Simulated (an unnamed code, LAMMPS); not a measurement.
# Molecular dynamics of amorphous 63SiO2-37Rb2O (mol %) (105 atoms), part 2 of 2

Aim: follow amorphous 63SiO2-37Rb2O (mol %) (105 atoms) for a short time with forces from DFT, then look at structure and electrons in the last frame.

unnamed code; Kohn-Sham DFT, LDA, PAW (set soft_2), plane waves.

The cell: 22 Si, 26 Rb and 57 O. The quench rate of 30 K/ps is orders of magnitude faster than experiment. The network of bonds at the start is that of the classical potential that made the cell. Sampling is at Γ alone, for a cell whose shortest periodic width is 12 Å.

So far. Step 4 (Dynamics at 400 K): Over the second half of 172 fs the temperature averages 415 K with swings of 18 K r.m.s. From first frame to last Rb has the largest mean square displacement, 0.16 Å² at the end; the farthest move is 0.79 Å. The count of bonds goes from 242 in the first frame to 253 in the last, by one set of cutoffs: 13 pairs passed out of them and 24 came within. The run spans 0.17 ps, too short for its means to be equilibrium values.

## (6) Single point at the last frame

The last frame is solved once more, with the analyses that the dynamics left out.

File input.yaml:

```yaml
crystal:
  lattice:
    - [12.14687, 0.0, 0.0]
    - [0.0, 12.14687, 0.0]
    - [0.0, 0.0, 12.14687]
  atoms:
    - { symbol: Si, position: [0.29188, 0.42565, 0.20773] }
    - { symbol: Si, position: [0.15171, 0.66021, 0.86102] }
    - { symbol: Si, position: [0.71955, 0.09719, 0.73312] }
    - { symbol: Si, position: [0.84355, 0.9882, 0.92986] }
    - { symbol: Si, position: [0.2198, 0.00294, 0.74523] }
    - { symbol: Si, position: [0.71943, 0.68171, 0.65246] }
    - { symbol: Si, position: [0.38834, 0.08445, 0.22456] }
    - { symbol: Si, position: [0.46482, 0.29367, 0.08568] }
    - { symbol: Si, position: [0.32504, 0.58273, 0.42336] }
    - { symbol: Si, position: [0.66418, 0.91429, 0.56582] }
    - { symbol: Si, position: [0.1596, 0.59958, 0.10487] }
    - { symbol: Si, position: [0.70873, 0.32486, 0.17305] }
    - { symbol: Si, position: [0.96188, 0.55559, 0.27153] }
    - { symbol: Si, position: [0.18419, 0.98118, 0.10074] }
    - { symbol: Si, position: [0.92861, 0.79512, 0.76067] }
    - { symbol: Si, position: [0.06179, 0.11302, 0.91077] }
    - { symbol: Si, position: [0.07851, 0.62037, 0.48705] }
    - { symbol: Si, position: [0.97362, 0.34331, 0.42168] }
    - { symbol: Si, position: [0.8783, 0.49786, 0.59932] }
    - { symbol: Si, position: [0.31755, 0.8552, 0.92296] }
    - { symbol: Si, position: [0.73338, 0.58383, 0.16345] }
    - { symbol: Si, position: [0.09028, 0.86242, 0.58226] }
    - { symbol: Rb, position: [0.21102, 0.43004, 0.62916] }
    - { symbol: Rb, position: [0.50872, 0.12388, 0.54497] }
    - { symbol: Rb, position: [0.66506, 0.7884, 0.89012] }
    - { symbol: Rb, position: [0.73037, 0.24686, 0.46896] }
    - { symbol: Rb, position: [0.55347, 0.99756, 0.0304] }
    - { symbol: Rb, position: [0.94429, 0.78067, 0.06778] }
    - { symbol: Rb, position: [0.92585, 0.52283, 0.90867] }
    - { symbol: Rb, position: [0.42399, 0.1417, 0.82528] }
    - { symbol: Rb, position: [0.47293, 0.5684, 0.94639] }
    - { symbol: Rb, position: [0.87753, 0.82721, 0.36101] }
    - { symbol: Rb, position: [0.12956, 0.13195, 0.3331] }
    - { symbol: Rb, position: [0.67432, 0.06355, 0.27567] }
    - { symbol: Rb, position: [0.29858, 0.306, 0.42727] }
    - { symbol: Rb, position: [0.55575, 0.46943, 0.32927] }
    - { symbol: Rb, position: [0.18536, 0.81319, 0.3245] }
    - { symbol: Rb, position: [0.57134, 0.77359, 0.36682] }
    - { symbol: Rb, position: [0.61322, 0.43035, 0.64596] }
    - { symbol: Rb, position: [0.92984, 0.09529, 0.16399] }
    - { symbol: Rb, position: [0.41392, 0.74694, 0.16634] }
    - { symbol: Rb, position: [0.20917, 0.3788, 0.91637] }
    - { symbol: Rb, position: [0.79664, 0.27516, 0.89875] }
    - { symbol: Rb, position: [0.91005, 0.0567, 0.53744] }
    - { symbol: Rb, position: [0.02738, 0.34862, 0.11182] }
    - { symbol: Rb, position: [0.37782, 0.697, 0.66094] }
    - { symbol: Rb, position: [0.35074, 0.93124, 0.46421] }
    - { symbol: Rb, position: [0.00777, 0.27297, 0.69653] }
    - { symbol: O, position: [0.13823, 0.0669, 0.01014] }
    - { symbol: O, position: [0.53197, 0.91417, 0.57009] }
    - { symbol: O, position: [0.2131, 0.70447, 0.15616] }
    - { symbol: O, position: [0.40016, 0.51017, 0.50453] }
    - { symbol: O, position: [0.82405, 0.72263, 0.73954] }
    - { symbol: O, position: [0.72264, 0.45158, 0.20086] }
    - { symbol: O, position: [0.19396, 0.56108, 0.47271] }
    - { symbol: O, position: [0.26533, 0.05188, 0.18362] }
    - { symbol: O, position: [0.81922, 0.28089, 0.11611] }
    - { symbol: O, position: [0.76759, 0.60278, 0.03519] }
    - { symbol: O, position: [0.20946, 0.33767, 0.24562] }
    - { symbol: O, position: [0.60594, 0.16153, 0.71261] }
    - { symbol: O, position: [0.26933, 0.89091, 0.04459] }
    - { symbol: O, position: [0.31859, 0.52319, 0.29628] }
    - { symbol: O, position: [0.01448, 0.64703, 0.36891] }
    - { symbol: O, position: [0.5988, 0.31275, 0.08095] }
    - { symbol: O, position: [0.97937, 0.42804, 0.31314] }
    - { symbol: O, position: [0.10441, 0.61778, 0.9821] }
    - { symbol: O, position: [0.87161, 0.45354, 0.72276] }
    - { symbol: O, position: [0.84595, 0.61979, 0.24527] }
    - { symbol: O, position: [0.07102, 0.93868, 0.47943] }
    - { symbol: O, position: [0.44243, 0.81748, 0.93253] }
    - { symbol: O, position: [0.03803, 0.73118, 0.81211] }
    - { symbol: O, position: [0.26717, 0.09772, 0.66973] }
    - { symbol: O, position: [0.09754, 0.32547, 0.47629] }
    - { symbol: O, position: [0.82761, 0.16303, 0.70972] }
    - { symbol: O, position: [0.36486, 0.7081, 0.40093] }
    - { symbol: O, position: [0.7205, 0.79084, 0.57375] }
    - { symbol: O, position: [0.62965, 0.65386, 0.20874] }
    - { symbol: O, position: [0.04079, 0.55393, 0.16502] }
    [... 21 atom lines left out ...]
    - { symbol: O, position: [0.61427, 0.64162, 0.71376] }
    - { symbol: O, position: [0.72011, 0.95369, 0.45038] }
    - { symbol: O, position: [0.70963, 0.97115, 0.67682] }
    - { symbol: O, position: [0.77872, 0.57904, 0.57298] }
    - { symbol: O, position: [0.88864, 0.88232, 0.85122] }
    - { symbol: O, position: [0.73872, 0.04906, 0.86651] }
kpoints:
  mp_grid: { grid: [1, 1, 1] }
hamiltonian:
  xc: lda
scf:
  occupations: { method: fermi_dirac, width: 0.05 }
output:
  forces: true
  stress: true
  populations: true
  dos:
    method: { smearing: { sigma: 0.08 } }
    de: 0.1
    projected: { site_lists: { O: [O], Rb: [Rb], Si: [Si] } }
  eigenvalues: true
  write_density: true
  write_potential: true
  volumetric_format: npy
```

On the command line:

```console
> dft run input.yaml --threads 4 --pin off --max-ram 8192MiB --backend cpu --events-out ev --progress --plain --runs-dir out
```

The job ended after 30 s (4 threads of Arm Neoverse V2, shared host; peak memory 2.2 GiB).

Read from the output:

```yaml
free_energy: -127588.5417 eV
free_energy_per_atom: -1215.1290 eV/atom
scf_cycles: 10
pressure: -0.783 GPa
r_m_s_force_component: 0.852 eV/Å
longest_force: 3.809 eV/Å
fermi_energy: 5.84 eV
spacing_of_highest_filled_and_lowest_empty_level: 2.792 eV
spilling_of_the_projection: 0.01131
```

Neighbours are counted within 3.62 Å (O-Rb), 2.12 Å (O-Si), the cutoffs taken from the dynamics.

Length of the force by element and coordination:

```tsv
element	coordination	atoms	mean length of the force (eV/Å)	spread	least	most
O	all	57	1.29	0.694	0.261	3.25
O	3	10	1.71	0.890	0.479	3.25
O	4	22	1.34	0.497	0.676	3.02
O	5	16	0.983	0.665	0.261	2.87
O	6	8	1.28	0.672	0.270	2.60
O	7	1	1.00	0	1.00	1.00
Rb	all	26	0.563	0.250	0.261	1.33
Rb	4	1	0.672	0	0.672	0.672
Rb	5	6	0.594	0.247	0.274	0.935
Rb	6	9	0.627	0.314	0.261	1.33
Rb	7	5	0.560	0.132	0.407	0.791
Rb	8	3	0.430	0.165	0.282	0.66
Rb	9	2	0.339	0.0316	0.307	0.371
Si	all	22	1.97	0.697	0.738	3.81
```

Löwdin charges by element and coordination (they lack the spilled electrons, 0.072 e an atom on average):

```tsv
element	coordination	atoms	mean charge (e)	spread	least	most
O	all	57	-0.877	0.0885	-1.02	-0.765
O	3	10	-0.788	0.0154	-0.821	-0.765
O	4	22	-0.867	0.0821	-1.02	-0.786
O	5	16	-0.900	0.0822	-0.987	-0.79
O	6	8	-0.955	0.0608	-1.00	-0.797
O	7	1	-1.02	0	-1.02	-1.02
Rb	all	26	0.880	0.0072	0.865	0.892
Rb	4	1	0.871	0	0.871	0.871
Rb	5	6	0.880	0.0041	0.872	0.884
Rb	6	9	0.882	0.0054	0.874	0.890
Rb	7	5	0.879	0.011	0.865	0.892
Rb	8	3	0.881	0.0071	0.876	0.892
Rb	9	2	0.877	0.006	0.871	0.883
Si	all	22	1.57	0.0519	1.49	1.68
```

States in the cell by windows of 1 eV, zero at the Fermi level; the larger projections on atomic orbitals stand beside the total:

```tsv
from (eV)	to (eV)	total	O p	Si p	Rb s
-10	-9	21.6	9.6	1.5	0.0
-9	-8	19.6	14.2	3.3	0.0
-8	-7	14.3	10.8	2.6	0.0
-7	-6	22.2	17.3	2.3	0.1
-6	-5	47.4	38.7	3.5	0.4
-5	-4	63.0	54.7	2.7	0.7
-4	-3	55.8	50.6	1.5	0.7
-3	-2	66.6	61.0	1.9	0.6
-2	-1	25.1	23.7	0.3	0.1
-1	1	0.0	0.0	0.0	0.0
1	2	2.0	0.0	0.0	1.5
2	3	6.4	0.4	0.1	4.1
3	4	22.9	1.5	1.7	9.0
4	5	49.5	3.0	6.7	8.3
```

The curve was stored every 0.10 eV, coarse against its broadening of 0.08 eV, so these counts are rough.

Between -26 and -10 eV lie 277 more states.

The stored curve holds about 613 of the 664 electrons; the rest, give or take the few that broadening carries across the Fermi level, lie in deeper levels below its range.

The levels nearest the highest filled one (over half full), pooled over k-points and spins:

```tsv
level less the highest filled one (eV)	occupation
-0.260	2
-0.249	2
-0.196	2
-0.0929	2
-0.0444	2
0	2
2.79	0
3.77	0
4.03	0
4.15	0
4.49	0
4.70	0
```

Electrostatic potential energy in the ac plane at fractional y = 0.568, with atoms of Si and Rb and O within 0.2 Å of it. With pseudopotentials it is smooth inside the atoms' cores, unlike the true potential.

Ten even steps from '0' (-47 eV) to '9' (10 eV), each cell a mean:
```
9986689999998720004899999999987668
8998899999998720003899999999973015
8999888999999863247899999999973015
8999888899999988888999999999987668
9999962369999999999999999999999999
9999951159999999999999999999999999
9999986689999999999999999999999999
9999999999999999999999999999999999
8999999999999999999999999878877888
1589999999999999999999998412566762
0378899999999999999999999412687861
6644664478888789999999999988999997
8633630146324789999999999999999999
8877874563000589999999999999999999
9999999985112689999999999999999999
7899999998767899998889999999998766
3799999998558999998899999999987300
1789999999779999999999998898766100
5579999999999999999999975467777533
3026877899999999999999830016899887
4235412689999999999999840026999999
9886200479999999999999986678999999
9998645789999998889999998546999999
9987788999999874357899999546999999
```
Columns run along a (12.1 Å; values clipped at the 3rd and 97th percentile), rows up along c (12.1 Å). Atoms in or near the plane, at fractional coordinates: Si at (0.33, 0.42), Si at (0.96, 0.27), Si at (0.73, 0.16), Rb at (0.47, 0.95), O at (0.19, 0.47), O at (0.04, 0.17), O at (0.20, 0.77), O at (0.00, 0.57), O at (0.78, 0.57).

Valence density in the ac plane at fractional y = 0.568, with atoms of Si and Rb and O within 0.2 Å of it. It is the smooth field of the valence electrons, not physical close to the nuclei.

Values in e/Å³, 13 rows by 16 columns, each cell a mean:
```
0.3 1.0 0.6 0.1 0.0 0.0 0.9 1.8 1.5 0.2 0.0 0.1 0.3 0.3 1.0 0.9
0.2 0.1 0.3 0.3 0.1 0.0 0.3 1.0 0.6 0.1 0.0 0.0 0.0 0.2 1.2 1.1
0.0 0.1 1.7 3.7 0.5 0.0 0.0 0.0 0.0 0.1 0.1 0.0 0.0 0.0 0.1 0.1
0.0 0.1 0.9 2.0 0.3 0.0 0.0 0.0 0.1 0.3 0.3 0.1 0.0 0.1 0.1 0.0
0.6 0.1 0.0 0.1 0.0 0.0 0.1 0.0 0.0 0.1 0.2 0.3 0.9 0.4 0.2 0.5
3.9 0.4 0.2 0.2 0.1 0.1 0.3 0.1 0.0 0.0 0.1 0.8 4.7 1.6 0.4 2.9
0.7 0.4 2.2 4.0 0.6 0.5 1.0 0.3 0.0 0.0 0.0 0.1 0.5 0.2 0.1 0.4
0.3 0.2 0.8 1.5 0.5 0.2 0.3 0.1 0.1 0.0 0.0 0.0 0.0 0.0 0.0 0.1
0.4 0.1 0.0 0.1 0.6 1.1 0.2 0.1 0.2 0.2 0.1 0.0 0.0 0.1 0.2 0.3
0.5 0.2 0.0 0.1 0.6 1.1 0.2 0.0 0.1 0.2 0.2 0.1 0.3 1.1 0.8 0.2
3.8 2.0 0.2 0.2 0.1 0.1 0.0 0.0 0.0 0.1 0.3 0.2 0.3 0.5 0.3 0.5
1.4 1.0 0.3 0.6 0.4 0.1 0.0 0.0 0.0 0.0 0.1 0.4 0.8 0.2 0.0 0.2
0.1 0.7 0.6 0.3 0.1 0.0 0.2 0.7 0.4 0.0 0.1 0.8 2.6 0.5 0.1 0.1
```
Columns run along a (12.1 Å), rows up along c (12.1 Å). Atoms in or near the plane, at fractional coordinates: Si at (0.33, 0.42), Si at (0.96, 0.27), Si at (0.73, 0.16), Rb at (0.47, 0.95), O at (0.19, 0.47), O at (0.04, 0.17), O at (0.20, 0.77), O at (0.00, 0.57), O at (0.78, 0.57).

Mean Löwdin charges: O -0.88, Rb +0.88, Si +1.57 e (they miss 1.1 % of the electrons, so they add up to more than the cell's charge). The largest share in the top eV of filled states is O p (96 % of the projected weight), and in the lowest eV of empty states Rb s (78 % of the projected weight).

A closer look about Rb37, which has 8 bonded neighbours where the commonest count for Rb is 6: 10 atoms, nearest first, numbered in the order of the input, with positions taken from that point.

```tsv
atom	x	y	z	distance (Å)	bonds	Löwdin charge (e)	Fx	Fy	Fz (eV/Å)
Rb37	0.00	0.00	0.00	0.00	8	0.88	-0.59	0.15	-0.26
O51	0.34	-1.32	-2.04	2.46	4	-0.92	-0.90	-1.08	-0.66
O75	2.18	-1.28	0.93	2.69	6	-0.97	-0.73	-1.04	0.75
O91	-1.33	1.40	-1.91	2.71	6	-0.97	2.12	1.18	-0.95
O69	-1.39	1.52	1.88	2.79	6	-0.97	0.56	-0.03	-0.44
O63	-2.08	-2.02	0.54	2.94	4	-0.80	0.05	-1.38	-0.27
O80	-0.86	-0.92	2.67	2.96	4	-0.79	-0.03	-0.97	-0.62
Rb47	2.01	1.43	1.70	3.00	7	0.87	-0.02	0.35	0.30
Si17	-1.30	-2.34	1.97	3.33	4	1.66	-0.68	1.63	0.23
Si22	-1.15	0.60	3.13	3.39	4	1.60	-1.84	0.36	0.53
```

The column of bonds counts only the pairs O-Rb within 3.62 Å, O-Si within 2.12 Å; other neighbours, such as metal atoms beside each other in a compound, aren't counted, and periodic images can show an atom twice.

## (7) What came out

| Quantity | Value |
| --- | --- |
| mean temperature, second half | 415.4 K |
| temperature swing, second half | 17.61 K |
| free energy per atom | -1215.1290 eV/atom |
| pressure | -0.783 GPa |
| r.m.s. force component | 0.852 eV/Å |
| gap (highest filled to lowest empty level) | 2.792 eV |
| wall time of the 3 DFT runs | 35 min |

What this shows: Over the second half of 172 fs the temperature averages 415 K with swings of 18 K r.m.s. The count of bonds goes from 242 in the first frame to 253 in the last, by one set of cutoffs: 13 pairs passed out of them and 24 came within. The run spans 0.17 ps, too short for its means to be equilibrium values. Counting bonds as in the table, 39 % of O atoms have 4, 35 % of Rb atoms have 6 and all Si atoms have 4 bonded neighbours. 54 % of the oxygens bridge two formers (Si) and 46 % are non-bridging. Filled and empty levels are parted by 2.79 eV (at Γ alone); a local or semilocal functional tends to put such gaps too low. In a disordered cell it changes from sample to sample, and tail or defect levels can set it.

What to keep in mind: The starting topology of bonds comes from the classical model; in DFT 13 of its 242 bonded pairs passed out of the cutoffs and 24 came within them. The pressure of a single frame lacks the kinetic term, about 0.34 GPa here.

[Logs are printed without paths, hosts, clocks, repeated set-up lines and the standing remarks that a program may print on its own settings, such as how far it seeks lower states.]

[Hosts, paths, dates, database ids (printed as entryN), source tags and the programs' standing remarks are cut or masked in the printed files.]
